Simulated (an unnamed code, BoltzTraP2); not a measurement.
**Band extrema and thermoelectric coefficients of KNaBr2 (invented, CuAu-ordered zincblende type)**

Aim: where do the bands of KNaBr2 (invented, CuAu-ordered zincblende type) have their extrema, how heavy are electrons and holes, and what Seebeck coefficient follows?

Method: DFT PBE, scalar-relativistic, plane waves, PAW, in the unnamed code.

### 1. Set-up

Symmetry: P-4m2, No. 115, tetragonal system. The conventional cell has a = 4.891 Å, b = 4.891 Å, c = 6.917 Å, α = 90.00°, β = 90.00°, γ = 90.00°. Na has 4 Br at 2.99 Å nearest. K has 4 Br at 2.99 Å nearest. Nearest to Br lie 2 K at 2.99 Å and 2 Na at 2.99 Å. Farther neighbours and most contacts between anions are not listed.

### 2. A first look on a coarse mesh

A coarse mesh with broad smearing shows cheaply whether there is a gap and how far the cell is from rest. The later settings follow from it.

Contents of input.yaml:

```yaml
crystal:
  lattice:
    - [4.89081, 0.0, 0.0]
    - [0.0, 4.89081, 0.0]
    - [0.0, 0.0, 6.91666]
  atoms:
    - { symbol: Na, position: [0.0, 0.0, 0.0] }
    - { symbol: K, position: [0.5, 0.5, 0.5] }
    - { symbol: Br, position: [0.0, 0.5, 0.25] }
    - { symbol: Br, position: [0.5, 0.0, 0.75] }
kpoints:
  mp_grid: { grid: [4, 4, 4] }
hamiltonian:
  xc: pbe
scf:
  occupations: { method: gaussian, width: 0.1 }
output:
  forces: true
  stress: true
  eigenvalues: true
```

Started as:

```console
$ dft run input.yaml --threads 2 --pin off --max-ram 5120MiB --backend cpu --events-out ev --progress --plain --runs-dir out
```

Numbers of over 12 decimals in the logs are rounded to 6 here.

Output:

```text
Engine: dft, aarch64-unknown-linux-gnu
Pseudopotentials: kind: paw
Pseudopotential: Na, paw, valence charge 9, recommended cutoff 420 eV (normal), Na.paw
Pseudopotential: K, paw, valence charge 9, recommended cutoff 420 eV (normal), K.paw
Pseudopotential: Br, paw, valence charge 7, recommended cutoff 420 eV (normal), Br.paw
Functional definition: PBE
  parameter kappa = 0.804
  parameter beta = 0.066725
  exchange = pbe_x(kappa = kappa, mu = beta*pi^2/3)
  correlation = pbe_c(beta = beta)
Crystal: 4 atoms, lattice volume = 165.447 Å³
Basis set: ecut = 420 eV, 3243 PW (Γ), exchange–correlation on 72×72×96 points (8 copies of the dense FFT grid, shifted against one another)
Bands: 20, of which v1, the nominal top of the filled ones, is band 16 counted from 1 (15 counted from 0)
Symmetry: 8 space group operations
Space group: P-4m2 (ITA 115), of the structure as read, at distance tolerance 5.5e-5 Å
k-points: 18 of 64 (time reversal used)
Non-local potential: Na, projectors of the file, l = 0: 3, l = 1: 2, l = 2: 1
Non-local potential: K, projectors of the file, l = 0: 3, l = 1: 2, l = 2: 2
Non-local potential: Br, projectors of the file, l = 0: 2, l = 1: 2, l = 2: 2
PAW form: soft (Blöchl's): semilocal exchange-correlation on the pseudo side does not see the compensation charge
PAW one-centre angular grid: Na, 110 points (default); XC on 64 Gauss nodes
PAW one-centre angular grid: K, 110 points (default); XC on 64 Gauss nodes
PAW one-centre angular grid: Br, 110 points (default); XC on 64 Gauss nodes
Initial density: superposition of atomic densities (neutral atoms: chi_scale 0, normalization atom), corrected by the library's trained network
Initial wavefunctions: pseudopotential atomic-orbital guess
Functional: x = pbe(κ = 0.804, μ = 0.219515), c = pbe(β = 0.066725)
SCF iter   1: F=—  HF=-8596.746744 eV  |F-HF|=—  |Δ(HF+E_count)|=         —  Δρ=2.93e-4  dr2=4.00e-4  ethr=1.77e-3  ⟨swp⟩=7.7  Hψ=2029  notcnv=0
preconditioner: auto → Resta (q_TF=auto, 2.075 Å⁻¹)  ε∞=2.2  [insulator: Δε(μ)=4.221 eV  Ē_g=12.293 eV  σ=0.100 eV  W_gap=1.00  n_scr=28 (ndim 8)  ℏωp=13.5 eV  f_vac=0.252  D(μ)=0.00/eV (n_scr^D=0)  ε∞_Penn≈2.2]
SCF iter   2: F=—  HF=-8596.745475 eV  |F-HF|=—  |Δ(HF+E_count)|=   1.27e-3  Δρ=1.96e-4  dr2=8.48e-5  ethr=1.25e-6  ⟨swp⟩=2.8  Hψ=869  notcnv=0
SCF iter   3: F=—  HF=-8596.745501 eV  |F-HF|=—  |Δ(HF+E_count)|=   2.58e-5  Δρ=7.82e-5  dr2=1.26e-5  ethr=2.65e-7  ⟨swp⟩=2.9  Hψ=621  notcnv=0
SCF iter   4: F=—  HF=-8596.745532 eV  |F-HF|=—  |Δ(HF+E_count)|=   3.08e-5  Δρ=3.23e-5  dr2=3.37e-6  ethr=3.94e-8  ⟨swp⟩=2.1  Hψ=454  notcnv=0
SCF iter   5: F=—  HF=-8596.745540 eV  |F-HF|=—  |Δ(HF+E_count)|=   7.88e-6  Δρ=8.22e-6  dr2=2.13e-7  ethr=1.05e-8  ⟨swp⟩=2.0  Hψ=472  notcnv=0
SCF iter   6: F=-8596.745540 eV  HF=-8596.745540 eV  |F-HF|=7.44e-10  |Δ(HF+E_count)|=   5.04e-7  Δρ=2.19e-6  dr2=1.73e-8  ethr=3.13e-10  ⟨swp⟩=7.6  Hψ=1820  notcnv=0
SCF 1 converged in 6 iterations: F = -8596.745540 eV  dr2 = 1.73e-8
  greatest PAW one-centre occupation: 0.999 electrons in one spin orbital (limit 2), on the Na atom at site 0 (counted from 0), in its partial waves of l = 0
SCF converged after 6 iterations
Free energy (F): -8596.745540 eV
Harris-Foulkes:  -8596.745540 eV  (|F-HF|=7.44e-10)
Internal energy: -8596.745540 eV  (E = F + TS)
E sigma→0 (E₀):  -8596.745540 eV
Fermi energy:    1.289345 eV
--- Per-component energies (eV) ---
  E_band       = -427.382855
  E_kinetic    = 644.280800
  E_local      = -2806.148447  (includes V_loc(G=0)·N_el)
  E_nonlocal   = 268.376371
  E_hartree    = 991.230041
  E_xc         = -704.997757
  E_vxc        = -424.369270  (∫ρ·V_xc dr)
  E_paw        = -5538.257525  (= ΣΔE_a)
  E_vpaw       = -91.981868  (= ΣTr[D̂ρ^β])
  E_aug_tail   = -0.000087  (compensation charges beyond the density's cutoff)
  E_ewald      = -1451.228936
  E_smearing   = -0.000000  (= −TS)
  E_closure    = 0.000000  (closes the sum)
  Σ components = -8596.745540   (vs F -8596.745540, Δ=0.00e0)
--- Forces (eV/Å), atoms counted from 1 ---
  atom   1  Na    -0.00000000     0.00000000     0.00000000
  atom   2  K     -0.00000000     0.00000000     0.00000000
  atom   3  Br    -0.00000000     0.00000000    -0.66631359
  atom   4  Br     0.00000000     0.00000000     0.66631359
  max |Σ_I F_I| component: 4.34e-18 eV/Å
--- Stress (GPa, compression-positive) ---
        1.015916       0.000000       0.000000
        0.000000       1.015916       0.000000
        0.000000       0.000000       1.008176
  P = ⅓ Tr σ = 1.0133 GPa (10.133 kbar)
--- Band table (eV; the first three rows and the last of 18) ---
  k-point 0: bands = [... 12 lower, -0.9799, -0.8710, -0.8549, -0.8549, 3.4013, 5.3137, 6.7351, 8.3269]
  k-point 1: bands = [... 12 lower, -0.9965, -0.9965, -0.8389, -0.8389, 3.7969, 5.3218, 6.8335, 7.6571]
  k-point 2: bands = [... 12 lower, -1.0103, -1.0103, -0.8257, -0.8257, 4.6141, 4.8281, 7.0071, 7.2542]
  k-point 17: bands = [... 12 lower, -1.1844, -1.0702, -0.9860, -0.9860, 5.8030, 5.8030, 6.8649, 7.0902]
```

The job ended after 2.3 s (2 threads of Arm Neoverse V2, shared host; peak memory 0.35 GiB; 4.4 s of CPU time).

The column dr2 measures how far the density is from self-consistency, as an energy; F and HF (Harris–Foulkes) agree once it is small.

A gap read on the k-mesh alone can miss the band edges.

This step gave:

| Item | Value |
| --- | --- |
| free energy | -8596.7455 eV |
| pressure | 1.013 GPa |
| energy per atom | -2149.1864 eV |
| volume per atom | 41.36 Å³ |
| VBM k | 0, 0, -0.5 |
| CBM k | 0, 0, 0 |
| gap on the ground-state mesh | 4.227 eV |
| direct gap on the ground-state mesh | 4.256 eV |

Force by atom:

```
atom  x (eV/Å)  y (eV/Å)  z (eV/Å)   size
 Na1     0.000     0.000     0.000  0.000
  K2     0.000     0.000     0.000  0.000
 Br3     0.000     0.000    -0.666  0.666
 Br4     0.000     0.000     0.666  0.666
```

The cell starts compressed (1.0 GPa), and the mesh shows a gap of 4.23 eV.

### 3. Rough relaxation

The start is far from rest, so a rough relaxation on the coarse mesh comes first.

input.yaml: that of step 2 with these lines changed.

```diff
@@ -20 +20,6 @@
   eigenvalues: true
+relax:
+  adjacent_minimum: "off"
+  f_tol: 0.05
+  max_steps: 80
+  cell: { stress_tol: 0.5 }
```

Output:

```text
[...]
Crystal: 4 atoms, lattice volume = 165.447 Å³
Basis set: ecut = 420 eV, 3243 PW (Γ), exchange–correlation on 72×72×96 points (8 copies of the dense FFT grid, shifted against one another)
Bands: 20, of which v1, the nominal top of the filled ones, is band 16 counted from 1 (15 counted from 0)
Symmetry: 8 space group operations
[...]
k-points: 18 of 64 (time reversal used)
[...]
SCF iter   1: F=—  HF=-8596.746744 eV  |F-HF|=—  |Δ(HF+E_count)|=         —  Δρ=2.93e-4  dr2=4.00e-4  ethr=1.77e-3  ⟨swp⟩=7.7  Hψ=2029  notcnv=0
[...]
SCF iter   6: F=-8596.745540 eV  HF=-8596.745540 eV  |F-HF|=7.44e-10  |Δ(HF+E_count)|=   5.04e-7  Δρ=2.19e-6  dr2=1.73e-8  ethr=3.13e-10  ⟨swp⟩=7.6  Hψ=1820  notcnv=0
SCF 1 converged in 6 iterations: F = -8596.745540 eV  dr2 = 1.73e-8
[...]
relax step   1: F+E_penalty+E_count = -8596.74554035 eV  Δ(F+E_penalty+E_count) = +0.000e0 eV  max|allowed force component| = 6.663e-1 eV/Å  Δτ_max = 0.0000 Å  P = +1.013 GPa  Ω = 165.447 Å³  (6 SCF iters, dr2 threshold 1.00e-7 eV, accepted)
Crystal: 4 atoms, lattice volume = 171.571 Å³
Basis set: ecut = 420 eV, 3347 PW (Γ), exchange–correlation on 72×72×96 points (8 copies of the dense FFT grid, shifted against one another)
[...]
iter 1 solved again at ethr=5.59e-5 eV; its pass at ethr=3.10e-3 eV (dr2=1.79e-2 eV) is discarded
[...]
SCF iter   6: F=-8596.918113 eV  HF=-8596.918113 eV  |F-HF|=6.97e-8  |Δ(HF+E_count)|=   1.09e-6  Δρ=3.45e-6  dr2=2.40e-8  ethr=1.25e-9  ⟨swp⟩=7.4  Hψ=1771  notcnv=0
SCF 2 converged in 6 iterations: F = -8596.918113 eV  dr2 = 2.40e-8
relax step   2: F+E_penalty+E_count = -8596.91811311 eV  Δ(F+E_penalty+E_count) = -1.726e-1 eV  max|allowed force component| = 1.298e-1 eV/Å  Δτ_max = 0.1950 Å  P = +0.138 GPa  Ω = 171.571 Å³  energy of the carried Pulay correction = -1.880e-4 eV  (6 SCF iters, dr2 threshold 4.00e-7 eV, accepted)
Crystal: 4 atoms, lattice volume = 172.560 Å³
Basis set: ecut = 420 eV, 3379 PW (Γ), exchange–correlation on 72×72×96 points (8 copies of the dense FFT grid, shifted against one another)
[...]
SCF iter   4: F=-8596.925619 eV  HF=-8596.925618 eV  |F-HF|=4.61e-7  |Δ(HF+E_count)|=   4.27e-7  Δρ=1.44e-5  dr2=3.18e-7  ethr=1.25e-9  ⟨swp⟩=6.2  Hψ=2088  notcnv=0
SCF 3 converged in 4 iterations: F = -8596.925619 eV  dr2 = 3.18e-7
relax step   3: F+E_penalty+E_count = -8596.92561884 eV  Δ(F+E_penalty+E_count) = -7.506e-3 eV  max|allowed force component| = 1.232e-2 eV/Å  Δτ_max = 0.0482 Å  P = +0.032 GPa  Ω = 172.560 Å³  energy of the carried Pulay correction = -2.177e-4 eV  (4 SCF iters, dr2 threshold 4.00e-7 eV, accepted)
[...]
SCF iter   5: F=-8596.925796 eV  HF=-8596.925796 eV  |F-HF|=2.26e-8  |Δ(HF+E_count)|=   2.70e-6  Δρ=5.33e-7  dr2=9.18e-10  ethr=1.25e-11  ⟨swp⟩=7.7  Hψ=1863  notcnv=0
SCF 4 converged in 5 iterations: F = -8596.925796 eV  dr2 = 9.18e-10
relax step   4: F+E_penalty+E_count = -8596.92579553 eV  Δ(F+E_penalty+E_count) = -1.767e-4 eV  max|allowed force component| = 1.229e-2 eV/Å  Δτ_max = 0.0000 Å  P = +0.030 GPa  Ω = 172.560 Å³  stress off target by 3.23e-2 GPa  SCF on the basis re-selected at this cell (its energy is not comparable with the rows above)  (5 SCF iters)
basis re-selected at this cell: Δ(F+E_penalty+E_count) = -1.767e-4 eV, ΔP = -0.002 GPa vs the last step (what re-selecting the basis moved, of the pressure what is left beyond the Pulay correction that the steps carried, after the strain that the cell walked since its last selection, with what the two solves' SCF thresholds leave and, on support functions, any second-order correction that the steps lacked; it is no m [...]
SCF converged after 5 iterations
Free energy (F): -8596.925796 eV
[...]
Internal energy: -8596.925796 eV  (E = F + TS)
E sigma→0 (E₀):  -8596.925796 eV
Fermi energy:    1.115527 eV
[...]
--- Forces (eV/Å), atoms counted from 1 ---
  atom   1  Na     0.00000000    -0.00000000    -0.00000000
  atom   2  K      0.00000000    -0.00000000    -0.00000000
  atom   3  Br    -0.00000000     0.00000000    -0.01228551
  atom   4  Br    -0.00000000     0.00000000     0.01228551
  max |Σ_I F_I| component: 6.46e-17 eV/Å
--- Stress (GPa, compression-positive) ---
        0.028863       0.000000       0.000000
        0.000000       0.028863       0.000000
        0.000000       0.000000       0.032280
  P = ⅓ Tr σ = 0.0300 GPa (0.300 kbar)
--- Band table (eV; the first three rows and the last of 18) ---
  k-point 0: bands = [... 12 lower, -1.2239, -0.9975, -0.9564, -0.9564, 3.1690, 5.0515, 6.3759, 7.4620]
  k-point 1: bands = [... 12 lower, -1.2326, -1.1218, -0.9481, -0.9481, 3.5554, 5.0627, 6.4032, 7.1284]
  k-point 2: bands = [... 12 lower, -1.2409, -1.2409, -0.9402, -0.9402, 4.4549, 4.4554, 6.4711, 7.0646]
  k-point 17: bands = [... 12 lower, -1.3370, -1.1958, -1.1763, -1.1763, 5.6088, 5.6088, 6.1015, 7.4848]
--- Relaxed structure (3 steps of the walk, 3 accepted, 1 SCFs on fresh bases) ---
  F+E_penalty+E_count = -8596.92579553 eV   max|allowed force component| = 1.229e-2 eV/Å   (the final SCF, on the basis selected at the relaxed cell)
  cell:  # Å, volume = 172.5600 Å³
    - [4.954847, 0.0, 0]
    - [0.0, 4.954847, 0.0]
    - [0, 0.0, 7.028777]
  atoms:
    - { symbol: Na, position: [0, 0.0, 2.5080363585557294e-19] }
    - { symbol: K, position: [0.500000, 0.500000, 0.5] }
    - { symbol: Br, position: [0, 0.500000, 0.214842] }
    - { symbol: Br, position: [0.500000, 0.0, 0.785158] }
```

Run time: 11 s. Hardware: 2 threads; peak memory 0.38 GiB; 22 s of CPU time.

Relaxation path:

```
step  energy less that of the first step (eV)  largest force component (eV/Å)  pressure (GPa)  volume (Å³)
   1                                   0.0000                          0.6663            1.01       165.45
   2                                  -0.1726                          0.1298            0.14       171.57
   3                                  -0.1801                          0.0123            0.03       172.56
  4*                                  -0.1803                          0.0123            0.03       172.56
```

Relaxation steps marked * repeat the geometry before them on a plane-wave basis chosen anew for their cell, so energy and pressure can jump there.

Forces are held to the 8 operations that the run works with; a distortion that breaks them can't arise in this run.

```
conventional cell, symmetrised  before  after  change
                         a (Å)   4.891  4.955  +1.3 %
                         b (Å)   4.891  4.955  +1.3 %
                         c (Å)   6.917  7.029  +1.6 %
              volume (Å³/atom)   41.36  43.14  +4.3 %
```

The atoms that moved most (Å, as changes of fractional coordinates times the final cell):

```
atom     dx     dy      dz  length
 Br4  0.000  0.000   0.247   0.247
 Br3  0.000  0.000  -0.247   0.247
```

Final coordinates:

```xyz
4
Lattice="4.9548 0.0000 0.0000 0.0000 4.9548 0.0000 0.0000 0.0000 7.0288" Properties=species:S:1:pos:R:3 pbc="T T T"
Na    0.0000    0.0000    0.0000
K     2.4774    2.4774    3.5144
Br    0.0000    2.4774    1.5101
Br    2.4774    0.0000    5.5187
```

Numbers from this step:

```
free energy                         : -8596.9258 eV
pressure                            : 0.03000 GPa
energy per atom                     : -2149.2314 eV
volume per atom                     : 43.14 Å³
gap on the ground-state mesh        : 4.109 eV
direct gap on the ground-state mesh : 4.125 eV
```

The relaxation ends with a largest force component of 0.012 eV/Å and a pressure of 0.03 GPa.

[end of part 1 of 4]

[Launcher and loader lines and one remark on files are left out of these logs.]

[Logs are printed without paths, hosts, clocks, repeated set-up lines and the standing remarks that a program may print on its own settings, such as how far it seeks lower states.]

[Hosts, paths, dates, database ids (printed as entryN), source tags and the programs' standing remarks are cut or masked in the printed files.]
